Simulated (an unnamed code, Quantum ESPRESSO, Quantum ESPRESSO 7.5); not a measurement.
# Y2NOS MXene, 1 layer: response to a perpendicular field

How does Y2NOS MXene, 1 layer respond to a gate-like field without added charge?

Calculated with Quantum ESPRESSO 7.5; plane-wave DFT, PBE, GBRV ultrasoft pseudopotentials (geometry and cross-check by the unnamed code with PAW datasets; geometry under PBE).

### 1. The starting structure

The cell holds 5 atoms: 1 S, 2 Y, 1 N and 1 O. Cell: a = 3.406 Å, b = 3.406 Å, c = 22.947 Å, α = 90.0°, β = 90.0°, γ = 120.0°. It derives from Y2NOS. Vacuum lies along c.

This run has no spin polarisation although its electron count is odd. A spin-polarised state was not tried and may lie lower.

### 2. Geometry from the unnamed code

A relaxation in the unnamed code fixes the structure of this slab for the runs on it.

input.yaml

```yaml
crystal:
  lattice:
    - [3.40626, 0.0, 0.0]
    - [-1.70313, 2.9499076919, 0.0]
    - [0.0, 0.0, 22.94718251]
  atoms:
    - { symbol: S, position: [0.3333333333, 0.6666666667, 0.370415845] }
    - { symbol: "Y", position: [0.6666666667, 0.3333333333, 0.4548056505] }
    - { symbol: "N", position: [0.0, 0.0, 0.5133757797] }
    - { symbol: "Y", position: [0.3333333333, 0.6666666667, 0.571945909] }
    - { symbol: O, position: [0.6666666667, 0.3333333333, 0.629584155] }
kpoints:
  mp_grid: { grid: [12, 12, 1] }
hamiltonian:
  xc: pbe
scf:
  occupations: { method: fermi_dirac, width: 0.05 }
  convergence: { dr2_threshold: 1.0e-08 }
efield:
  axis: 3
  dipole_correction: true
  ramp_position: 0.97
  ramp_width: 0.04
relax:
  f_tol: 0.01
  cell: { fix: [c, alpha, beta] }
output:
  write_potential: true
  write_density: true
  volumetric_format: npy
```

Run with:

```console
dft run input.yaml --threads 4 --pin off --max-ram 8192MiB --backend cpu --events-out ev --progress --plain --runs-dir out
```

Numbers of over 12 decimals in the logs are rounded to 6 here.

The program printed:

```text
Warning: relax.cell: scf.convergence.dr2_threshold = 1e-8 eV is looser than the 5e-10 eV advised for a relaxation that steers and ends on the stress (1e-10 eV for each atom of the cell: 5). What an SCF threshold leaves in a stress goes as its square root, and in the free energy as the threshold itself, and one threshold admits the most on a small cell: [figures from the program's tests cut] Set scf.convergence.dr2_threshold to 5e-10 eV or tighter. The threshold is an SCF's pass mark: one that does not reach it within its budget of iterations ends unconverged, or closes short of it on a stop that the run arms, and scf.convergence.dr2_threshold's page says what that costs each kind of run
Engine: dft, x86_64-unknown-linux-gnu
Pseudopotentials: kind: paw
Pseudopotential: S, paw, valence charge 6, recommended cutoff 420 eV (normal), S.paw
Pseudopotential: Y, paw, valence charge 11, recommended cutoff 420 eV (normal), Y.paw
Pseudopotential: N, paw, valence charge 5, recommended cutoff 420 eV (normal), N.paw
Pseudopotential: O, paw, valence charge 6, recommended cutoff 420 eV (normal), O.paw
Functional definition: PBE
  parameter kappa = 0.804
  parameter beta = 0.066725
  exchange = pbe_x(kappa = kappa, mu = beta*pi^2/3)
  correlation = pbe_c(beta = beta)
Crystal: 5 atoms, lattice volume = 230.577 Å³
Basis set: ecut = 420 eV, 4529 PW (Γ), exchange–correlation on 48×48×320 points (8 copies of the dense FFT grid, shifted against one another)
Bands: 25, of which v1, the nominal top of the filled ones, is band 20 counted from 1 (19 counted from 0)
Symmetry: 6 space group operations
Space group: P3m1 (ITA 156), of the structure as read, at distance tolerance 6.1e-5 Å
k-points: 19 of 144 (time reversal used)
Non-local potential: S, projectors of the file, l = 0: 2, l = 1: 2, l = 2: 2
Non-local potential: Y, projectors of the file, l = 0: 3, l = 1: 2, l = 2: 2, l = 3: 1
Non-local potential: N, projectors of the file, l = 0: 2, l = 1: 2, l = 2: 1
Non-local potential: O, projectors of the file, l = 0: 2, l = 1: 2, l = 2: 1
PAW form: soft (Blöchl's): semilocal exchange-correlation on the pseudo side does not see the compensation charge
PAW one-centre angular grid: S, 110 points (default); XC on 64 Gauss nodes
PAW one-centre angular grid: Y, 590 points (default); XC on 64 Gauss nodes
PAW one-centre angular grid: N, 110 points (default); XC on 64 Gauss nodes
PAW one-centre angular grid: O, 110 points (default); XC on 64 Gauss nodes
Initial density: superposition of atomic densities (neutral atoms: chi_scale 0, normalization atom), corrected by the library's trained network
Initial wavefunctions: pseudopotential atomic-orbital guess
Functional: x = pbe(κ = 0.804, μ = 0.219515), c = pbe(β = 0.066725)
SCF iter   1: F=—  HF=-9556.520032 eV  |F-HF|=—  |Δ(HF+E_count)|=         —  Δρ=1.65e-2  dr2=5.59e0  ethr=1.77e-3  p=-0.055 e·Å  D=-4.33e-2 V/Å  ΔV_dip=0.99 eV  dr2_dipole=1.97e0  V_vac-E_F(+/−)=8.04/7.04 eV  ⟨swp⟩=8.5  Hψ=2680  notcnv=0
efield: sawtooth ramp at fractional position 0.9700 (set: `efield.ramp_position`, or a place that a band, a saddle search or an elastic batch's reference lends), width 0.0400; the density the first Hamiltonian is built on has a dipole p = -0.055 e·Å; the dipole correction subtracts the counter field D = -4.33e-2 V/Å, which shifts the + side's vacuum level by +0.99 eV against the − side's; the planar-averaged density in the ramp window peaks in size at 6.3e-6 e/Å³
preconditioner: auto → LDOS  [metal: Δε(μ)=0.107 eV  Ē_g=14.380 eV  σ=0.050 eV  W_gap=0.40  n_scr=14 (ndim 8)  ℏωp=14.5 eV  f_vac=0.612  D(μ)=1.60/eV (n_scr^D=8)  β→1.0]
SCF iter   2: F=—  HF=-9584.489711 eV  |F-HF|=—  |Δ(HF+E_count)|=    2.80e1  Δρ=2.06e-1  dr2=8.44e2  ethr=1.77e-3  p=-0.648 e·Å  D=-5.09e-1 V/Å  ΔV_dip=11.67 eV  dr2_dipole=2.51e2  V_vac-E_F(+/−)=12.23/0.57 eV  ⟨swp⟩=8.1  Hψ=1674  notcnv=0  defer=15  recentre
SCF iter   3: F=—  HF=-9556.367092 eV  |F-HF|=—  |Δ(HF+E_count)|=    2.81e1  Δρ=1.41e-2  dr2=4.35e0  ethr=1.77e-3  p=-0.065 e·Å  D=-5.07e-2 V/Å  ΔV_dip=1.16 eV  dr2_dipole=1.54e0  V_vac-E_F(+/−)=8.38/7.22 eV  ⟨swp⟩=4.1  Hψ=1458  notcnv=0
SCF iter   4: F=—  HF=-9556.151467 eV  |F-HF|=—  |Δ(HF+E_count)|=   2.16e-1  Δρ=2.96e-3  dr2=5.37e-2  ethr=1.77e-3  p=-0.111 e·Å  D=-8.74e-2 V/Å  ΔV_dip=2.00 eV  dr2_dipole=4.82e-4  V_vac-E_F(+/−)=9.03/7.03 eV  ⟨swp⟩=2.0  Hψ=653  notcnv=0  defer=16
SCF iter   5: F=—  HF=-9556.170692 eV  |F-HF|=—  |Δ(HF+E_count)|=   1.92e-2  Δρ=7.57e-3  dr2=1.46e0  ethr=1.38e-4  p=-0.107 e·Å  D=-8.37e-2 V/Å  ΔV_dip=1.92 eV  dr2_dipole=5.15e-1  V_vac-E_F(+/−)=8.95/7.03 eV  ⟨swp⟩=2.1  Hψ=819  notcnv=0  defer=18
SCF iter   6: F=—  HF=-9556.179994 eV  |F-HF|=—  |Δ(HF+E_count)|=   9.30e-3  Δρ=1.23e-2  dr2=2.71e0  ethr=1.38e-4  p=-0.138 e·Å  D=-1.08e-1 V/Å  ΔV_dip=2.48 eV  dr2_dipole=9.41e-1  V_vac-E_F(+/−)=9.15/6.66 eV  ⟨swp⟩=3.1  Hψ=733  notcnv=0  defer=18
SCF iter   7: F=—  HF=-9556.151475 eV  |F-HF|=—  |Δ(HF+E_count)|=   2.85e-2  Δρ=5.20e-3  dr2=5.87e-1  ethr=1.38e-4  p=-0.114 e·Å  D=-8.98e-2 V/Å  ΔV_dip=2.06 eV  dr2_dipole=2.05e-1  V_vac-E_F(+/−)=9.01/6.95 eV  ⟨swp⟩=2.6  Hψ=708  notcnv=0  defer=17
SCF iter   8: F=—  HF=-9556.147735 eV  |F-HF|=—  |Δ(HF+E_count)|=   3.74e-3  Δρ=4.20e-3  dr2=3.69e-1  ethr=1.38e-4  p=-0.116 e·Å  D=-9.10e-2 V/Å  ΔV_dip=2.09 eV  dr2_dipole=1.29e-1  V_vac-E_F(+/−)=9.03/6.94 eV  ⟨swp⟩=1.1  Hψ=459  notcnv=0  defer=17
SCF iter   9: F=—  HF=-9556.142027 eV  |F-HF|=—  |Δ(HF+E_count)|=   5.71e-3  Δρ=1.25e-3  dr2=2.91e-2  ethr=1.38e-4  p=-0.120 e·Å  D=-9.43e-2 V/Å  ΔV_dip=2.16 eV  dr2_dipole=9.92e-3  V_vac-E_F(+/−)=9.06/6.89 eV  ⟨swp⟩=1.0  Hψ=458  notcnv=0  defer=17
SCF iter  10: F=—  HF=-9556.141597 eV  |F-HF|=—  |Δ(HF+E_count)|=   4.30e-4  Δρ=6.07e-4  dr2=7.19e-3  ethr=7.45e-5  p=-0.122 e·Å  D=-9.56e-2 V/Å  ΔV_dip=2.19 eV  dr2_dipole=2.52e-3  V_vac-E_F(+/−)=9.07/6.87 eV  ⟨swp⟩=1.1  Hψ=467  notcnv=0  defer=17
SCF iter  11: F=—  HF=-9556.141485 eV  |F-HF|=—  |Δ(HF+E_count)|=   1.12e-4  Δρ=2.59e-4  dr2=1.29e-3  ethr=1.84e-5  p=-0.121 e·Å  D=-9.50e-2 V/Å  ΔV_dip=2.18 eV  dr2_dipole=4.51e-4  V_vac-E_F(+/−)=9.06/6.88 eV  ⟨swp⟩=1.4  Hψ=486  notcnv=0  defer=17
SCF iter  12: F=—  HF=-9556.141450 eV  |F-HF|=—  |Δ(HF+E_count)|=   3.55e-5  Δρ=6.66e-5  dr2=7.69e-5  ethr=3.31e-6  p=-0.121 e·Å  D=-9.47e-2 V/Å  ΔV_dip=2.17 eV  dr2_dipole=2.62e-5  V_vac-E_F(+/−)=9.06/6.89 eV  ⟨swp⟩=1.5  Hψ=497  notcnv=0  defer=17
[...]
relax step   7: F+E_penalty+E_count = -9557.82169544 eV  Δ(F+E_penalty+E_count) = -1.940e-4 eV  max|allowed force component| = 1.088e-2 eV/Å  Δτ_max = 0.0055 Å  P = -0.029 GPa  Ω = 247.785 Å³  energy of the carried Pulay correction = -9.090e-3 eV  fix = [c, alpha, beta]  reactions: c -0.071 GPa  (7 SCF iters, accepted)
relax step   8: F+E_penalty+E_count = -9557.82169852 eV  Δ(F+E_penalty+E_count) = -3.082e-6 eV  max|allowed force component| = 5.084e-3 eV/Å  Δτ_max = 0.0019 Å  P = -0.018 GPa  Ω = 247.811 Å³  energy of the carried Pulay correction = -9.103e-3 eV  fix = [c, alpha, beta]  reactions: c -0.056 GPa  (6 SCF iters, accepted)
relax step   9: F+E_penalty+E_count = -9557.83620222 eV  Δ(F+E_penalty+E_count) = -1.450e-2 eV  max|allowed force component| = 5.380e-3 eV/Å  Δτ_max = 0.0000 Å  P = +0.073 GPa  Ω = 247.811 Å³  fix = [c, alpha, beta]  reactions: c -0.005 GPa  stress off target by 1.12e-1 GPa on what of the cell is left free  SCF on the basis re-selected at this cell (its energy is not comparable with the rows above)  (6 SCF iters)
relax step  10: F+E_penalty+E_count = -9557.83603878 eV  Δ(F+E_penalty+E_count) = +1.634e-4 eV  max|allowed force component| = 5.073e-3 eV/Å  Δτ_max = 0.0050 Å  P = -0.017 GPa  Ω = 248.593 Å³  energy of the carried Pulay correction = -4.033e-4 eV  fix = [c, alpha, beta]  reactions: c -0.013 GPa  (7 SCF iters, accepted)
iter 1 solved again at ethr=3.58e-7 eV; its pass at ethr=3.10e-3 eV (dr2=1.40e-4 eV) is discarded
SCF iter   1: F=—  HF=-9557.836261 eV  |F-HF|=—  |Δ(HF+E_count)|=         —  Δρ=1.75e-5  dr2=6.92e-8  ethr=3.58e-7  p=0.082 e·Å  D=5.97e-2 V/Å  ΔV_dip=-1.37 eV  dr2_dipole=1.15e-9  V_vac-E_F(+/−)=5.92/7.29 eV  ⟨swp⟩=3.7  Hψ=4154  notcnv=0
efield: sawtooth ramp at fractional position 0.9700 (set: `efield.ramp_position`, or a place that a band, a saddle search or an elastic batch's reference lends), width 0.0400; the density the first Hamiltonian is built on has a dipole p = 0.082 e·Å; the dipole correction subtracts the counter field D = 5.97e-2 V/Å, which shifts the + side's vacuum level by -1.37 eV against the − side's; the planar-averaged density in the ramp window peaks in size at 1.4e-6 e/Å³
eigensolver tolerance schedule: the retry pair's looser diagonalisation over-reported the residual by 2017.10 of it (diagonalisation noise at 0.30 of the residual, at the tolerance the schedule requests for it); recorded, not acted on — ethr = c·dr2/N_el stays at c = 1.0e-1
preconditioner: auto → LDOS  [metal: Δε(μ)=0.066 eV  Ē_g=14.556 eV  σ=0.050 eV  W_gap=0.32  n_scr=14 (ndim 8)  ℏωp=13.9 eV  f_vac=0.621  D(μ)=2.60/eV (n_scr^D=10)  β→1.0]
SCF iter   2: F=—  HF=-9557.836451 eV  |F-HF|=—  |Δ(HF+E_count)|=   1.90e-4  Δρ=8.73e-6  dr2=1.50e-7  ethr=1.78e-10  p=0.082 e·Å  D=5.97e-2 V/Å  ΔV_dip=-1.37 eV  dr2_dipole=3.23e-10  V_vac-E_F(+/−)=5.92/7.29 eV  ⟨swp⟩=3.5  Hψ=1103  notcnv=0
SCF iter   3: F=—  HF=-9557.836451 eV  |F-HF|=—  |Δ(HF+E_count)|=   2.10e-8  Δρ=3.21e-6  dr2=2.87e-8  ethr=1.78e-10  p=0.082 e·Å  D=5.97e-2 V/Å  ΔV_dip=-1.37 eV  dr2_dipole=1.19e-9  V_vac-E_F(+/−)=5.92/7.29 eV  ⟨swp⟩=2.0  Hψ=726  notcnv=0
SCF iter   4: F=-9557.836451 eV  HF=-9557.836451 eV  |F-HF|=1.13e-7  |Δ(HF+E_count)|=   1.16e-7  Δρ=3.70e-7  dr2=1.12e-9  ethr=2.56e-11  p=0.082 e·Å  D=5.97e-2 V/Å  ΔV_dip=-1.37 eV  dr2_dipole=2.06e-10  V_vac-E_F(+/−)=5.92/7.29 eV  ⟨swp⟩=10.8  Hψ=3645  notcnv=0
SCF 11 converged in 4 iterations: F = -9557.836451 eV  dr2 = 1.12e-9
relax step  11: F+E_penalty+E_count = -9557.83645124 eV  Δ(F+E_penalty+E_count) = -4.125e-4 eV  max|allowed force component| = 5.104e-3 eV/Å  Δτ_max = 0.0000 Å  P = -0.016 GPa  Ω = 248.593 Å³  fix = [c, alpha, beta]  reactions: c -0.013 GPa  stress off target by 1.80e-2 GPa on what of the cell is left free  SCF on the basis re-selected at this cell (its energy is not comparable with the rows above)  (4 SCF iters)
basis re-selected at this cell: Δ(F+E_penalty+E_count) = -4.125e-4 eV, ΔP = +0.001 GPa vs the last step (what re-selecting the basis moved, of the pressure what is left beyond the Pulay correction that the steps carried, after the strain that the cell walked since its last selection, with what the two solves' SCF thresholds leave and, on support functions, any second-order correction that the steps lacked; it is no m [...]
WARN: The output density's exchange-correlation potential varies sharply where the density is thin. Do not read a vacuum level from v_tot or v_xc, or from such a field of the output density. On a cell that repeats whose density bears no net charge and no dipole along the vacuum's axis use v_es (v_loc + v_h of the components); under efield.dipole_correction with no amplitude use v_es + v_field, which holds any externa [...]
SCF converged after 4 iterations
Free energy (F): -9557.836451 eV
Harris-Foulkes:  -9557.836451 eV  (|F-HF|=1.13e-7)
Internal energy: -9557.814165 eV  (E = F + TS)
E sigma→0 (E₀):  -9557.825308 eV
Entropy (-TS):   -0.022286 eV (-4.457 meV/atom)
Fermi energy:    -1.465621 eV
Dipole field:    D = 0.059731 V/Å  (p = 0.082059 e·Å, saw-weighted, corrected)
Work function:   Φ+ = 5.9245 eV   Φ− = 7.2952 eV
Levels:          The Fermi level and band energies are counted from a zero that moves with the ramp; work functions are not
--- Per-component energies (eV) ---
  E_band       = -565.767856
  E_kinetic    = 1022.874275
  E_local      = -25909.002831  (includes V_loc(G=0)·N_el)
  E_nonlocal   = 221.334539
  E_hartree    = 12462.218939
  E_xc         = -579.814870
  E_vxc        = -658.818731  (∫ρ·V_xc dr)
  E_paw        = -6535.641236  (= ΣΔE_a)
  E_vpaw       = -165.458939  (= ΣTr[D̂ρ^β])
  E_aug_tail   = 0.002555  (compensation charges beyond the density's cutoff)
  E_efield     = 0.002451  (sawtooth field / dipole correction)
  E_vefield    = -1.140420  (∫n·V_field dr)
  E_ewald      = 9760.212013
  E_smearing   = -0.022286  (= −TS)
  E_closure    = -0.000000  (closes the sum)
  Σ components = -9557.836451   (vs F -9557.836451, Δ=0.00e0)
--- Forces (eV/Å), atoms counted from 1 ---
  atom   1  S      0.00000000    -0.00000000     0.00174341
  atom   2  Y     -0.00000000     0.00000000     0.00220793
  atom   3  N      0.00000000    -0.00000000     0.00129388
  atom   4  Y     -0.00000000     0.00000000    -0.00014113
  atom   5  O      0.00000000    -0.00000000    -0.00510442
  max |Σ_I F_I| component: 3.25e-7 eV/Å
--- Stress (GPa, compression-positive) ---
       -0.017966       0.000000       0.000000
        0.000000      -0.017966      -0.000000
        0.000000      -0.000000      -0.013415
  P = ⅓ Tr σ = -0.0164 GPa (-0.164 kbar)
--- Band table (eV; the first three rows and the last of 19) ---
  k-point 0: bands = [... 16 lower, -2.3982, -1.9766, -0.6328, -0.6328, 2.8044, 3.0710, 3.0710, 3.1160, ... 1 higher]
  k-point 1: bands = [... 16 lower, -2.3820, -1.7845, -0.9962, -0.7275, 2.7311, 3.0316, 3.1648, 3.1969, ... 1 higher]
  k-point 2: bands = [... 16 lower, -2.3510, -1.8520, -1.5955, -0.9441, 2.3461, 3.0407, 3.4113, 3.5478, ... 1 higher]
  k-point 18: bands = [... 16 lower, -2.9261, -2.3741, -2.3436, -2.0009, 2.8448, 2.9810, 3.5360, 4.0241, ... 1 higher]
--- Relaxed structure (9 steps of the walk, 9 accepted, 2 SCFs on fresh bases) ---
  F+E_penalty+E_count = -9557.83645124 eV   max|allowed force component| = 5.104e-3 eV/Å   (the final SCF, on the basis selected at the relaxed cell)
  cell:  # Å, volume = 248.5927 Å³
    - [3.536830, 0, 0]
    - [-1.768415, 3.062985, 0]
    - [0, 0, 22.94718251]
  atoms:
    - { symbol: S, position: [0.333333, 0.666667, 0.373627] }
    - { symbol: Y, position: [0.666667, 0.333333, 0.458790] }
    - { symbol: N, position: [0, 0, 0.508632] }
    - { symbol: Y, position: [0.333333, 0.666667, 0.583903] }
    - { symbol: O, position: [0.666667, 0.333333, 0.615175] }
```

Run time: 17 s. Hardware: 4 threads of Intel Xeon 6975P-C (Granite Rapids), shared host; peak memory 0.67 GiB.

Step by step:

| step | energy less that of the first step (eV) | largest force component (eV/Å) | pressure (GPa) | volume (Å³) |
| --- | --- | --- | --- | --- |
| 1 | 0.0000 | 5.7413 | 1.47 | 230.58 |
| 2 | -1.2155 | 2.2801 | 0.95 | 233.51 |
| 3 | -1.6362 | 0.5948 | 0.84 | 242.04 |
| 4 | -1.6703 | 0.2642 | -0.24 | 251.09 |
| 5 | -1.6787 | 0.1052 | -0.15 | 248.82 |
| 6 | -1.6802 | 0.0488 | 0.01 | 247.66 |
| 7 | -1.6804 | 0.0109 | -0.03 | 247.78 |
| 8 | -1.6804 | 0.0051 | -0.02 | 247.81 |
| 9* | -1.6949 | 0.0054 | 0.07 | 247.81 |
| 10 | -1.6947 | 0.0051 | -0.02 | 248.59 |
| 11* | -1.6951 | 0.0051 | -0.02 | 248.59 |

Relaxation steps marked * repeat the geometry before them on a plane-wave basis chosen anew for their cell, so energy and pressure can jump there.

| cell as run | before | after | change |
| --- | --- | --- | --- |
| a (Å) | 3.406 | 3.537 | +3.8 % |
| b (Å) | 3.406 | 3.537 | +3.8 % |

The atoms that moved most (Å, along periodic axes as changes of fractional coordinates times the final cell, across vacuum about the mean position):

| atom | dx | dy | dz | length |
| --- | --- | --- | --- | --- |
| O5 | 0.000 | 0.000 | -0.331 | 0.331 |
| Y4 | 0.000 | 0.000 | 0.274 | 0.274 |
| N3 | 0.000 | 0.000 | -0.109 | 0.109 |
| Y2 | 0.000 | 0.000 | 0.091 | 0.091 |
| S1 | 0.000 | 0.000 | 0.074 | 0.074 |

The relaxed structure:

```xyz
5
Lattice="3.5368 0.0000 0.0000 -1.7684 3.0630 0.0000 0.0000 0.0000 22.9472" Properties=species:S:1:pos:R:3
S     0.0000    2.0420    8.5737
Y     1.7684    1.0210   10.5279
N     0.0000    0.0000   11.6717
Y     0.0000    2.0420   13.3989
O     1.7684    1.0210   14.1165
```

Numbers from this step:

- free energy: -9557.8365 eV
- energy at zero smearing: -9557.8253 eV
- smearing term TS: 0.02229 eV
- Fermi energy: -1.466 eV
- symmetry operations: 6
- work function of the upper face: 5.924 eV
- work function of the lower face: 7.295 eV
- dipole along the normal: 0.08206 e·Å

[end of part 1 of 7]

[Logs are printed without paths, hosts, clocks, repeated set-up lines and the standing remarks that a program may print on its own settings, such as how far it seeks lower states.]

[Hosts, paths, dates, database ids (printed as entryN), source tags and the programs' standing remarks are cut or masked in the printed files.]

[Maps of the electrostatic potential energy from the unnamed code leave out the sawtooth potential of an applied field or a dipole correction, so their vacuum need not be flat; planar profiles and work functions include it.]
